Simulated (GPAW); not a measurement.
## Ru chain with CO on top of one atom: current against bias, fitted and tested on a withheld row

System: Ru chain with CO on top of one atom, 17 Ru, 1 C and 1 O in the cell. Cell as run: a = 9.000, b = 9.000, c = 38.250 Å, angles 90.0, 90.0, 90.0°, 19 atoms. From the study “Ballistic transport through a Ru chain with CO on top of one atom, from relaxation to T(E)”.

Method: GPAW LCAO, PAW setups; relaxation of the junction within the symmetry of its start, lead ends held; GPAW LCAO, PAW setups; Landauer transmission from Green's functions with principal layers (ASE), zero bias (GPAW 26.7.0). Settings shared by all rows: DZP basis, PBE, grid spacing 0.18 Å, smearing width 0.1 eV, energies (-2, 2, 0.025) eV, broadening 0.0001 eV, 1×1×2 SCF mesh, 10 k-points along the leads, period 11.25 Å, temperature 300 K. This run has no spin polarisation, although Ru can carry a moment. The leads kept an estimated spacing and the cell its length, so the junction may be under some tension or compression. The geometry comes from the orbital basis, which tends to overbind, and kept the symmetry of the start, so a structure of lower symmetry may lie lower. The run had no spin polarisation, so a magnetic state, which chains and small molecules with open shells often have, wasn't tested. The currents use the zero-bias T(E) throughout, which holds only while the bias is small against the distance to the nearest feature.

Current through one cell, from the zero-bias transmission. not self-consistent under bias; the bias window is split evenly.

The table, with one value held back:

```
bias (V)  current (μA)
     0.1          22.7
     0.2          45.5
     0.5         112.5
       1             ?
     1.5         310.9
       2         378.9
```

**Question.** Choose a law, fit it, and give the withheld current (bias = 1 V).

**Law.** With a transmission fixed at zero bias and a window split evenly, the current is odd in the bias: the first term is the conductance and the next ones follow the change of the transmission across the window. In symbols, I = c1 V + c3 V³ + c5 V⁵, with current in μA.

**Fit.** Least squares on 5 rows gives c1 = 227.164, c3 = -8.0934 and c5 = -0.33372.

```
bias (V)  computed     fit  computed − fit
     0.1      22.7   22.71           -0.01
     0.2      45.5   45.37            0.13
     0.5     112.5  112.56           -0.06
     1.5     310.9  310.90            0.00
       2     378.9  378.90            0.00
```

In this fit the linear term is a conductance of 2.93 G₀ (G₀ = 77.48 μS).

**Prediction.** At bias = 1 V the law predicts 218.74 μA. The computed value is 219.6 μA, 0.86 above the prediction (0.4 % of it). The row lies between fitted rows, so this is an interpolation. The miss is 13 times the rms residual of the fit, 0.06.

The run (GPAW, transmission, PBE, LCAO, Ru17CO, 19 atoms, k-mesh 1×1×2, basis dzp, transverse mesh 1×1) took 8.2 min on 1 thread of Arm Neoverse V1, shared host.

[Logs are printed without paths, hosts, clocks, repeated set-up lines and the standing remarks that a program may print on its own settings, such as how far it seeks lower states.]

[Hosts, paths, dates, database ids (printed as entryN), source tags and the programs' standing remarks are cut or masked in the printed files.]
